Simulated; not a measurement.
# Calculated records

### Ta wire along [111], 24 atoms a period: bands along the axis

The cell holds 24 atoms: 24 Ta. Its edges and angles: a = 18.538 Å, b = 18.998 Å, c = 2.807 Å, α = 90.0°, β = 90.0°, γ = 90.0°. Vacuum lies along a and b. The structure's axis is c.

- method: DFT PBE, plane waves, PAW; relaxation of a wire's period; PAW set soft_1 (and 1 further level or step)
- program: unnamed code
- settings of one run: cutoff 420 eV, 1×1×28 k-mesh, Fermi-Dirac occupations, smearing width 0.05 eV, PAW set soft 1
- cost: 2 runs, 16 min in all on 4 threads of Arm Neoverse V1, shared host (the runs of this entry)
- notes: Values taken over the cell’s volume include its vacuum. Spin-orbit coupling is left out. Spin-orbit coupling is left out, which matters for the bands of heavy atoms.
- cell length, PBE: 2.807 Å
- ballistic conductance by band crossings, a lower bound, PBE: 13 G₀

Under PBE the cell's length is 2.81 Å, and the bands cross the Fermi level 13 times between Γ and Z, which gives a perfect wire at least 13 G₀ (opposite crossings within one step of the path cancel in such a count). No spin was allowed, though thin wires with open d shells can turn magnetic.

[Hosts, paths, dates, database ids (printed as entryN), source tags and the programs' standing remarks are cut or masked in the printed files.]
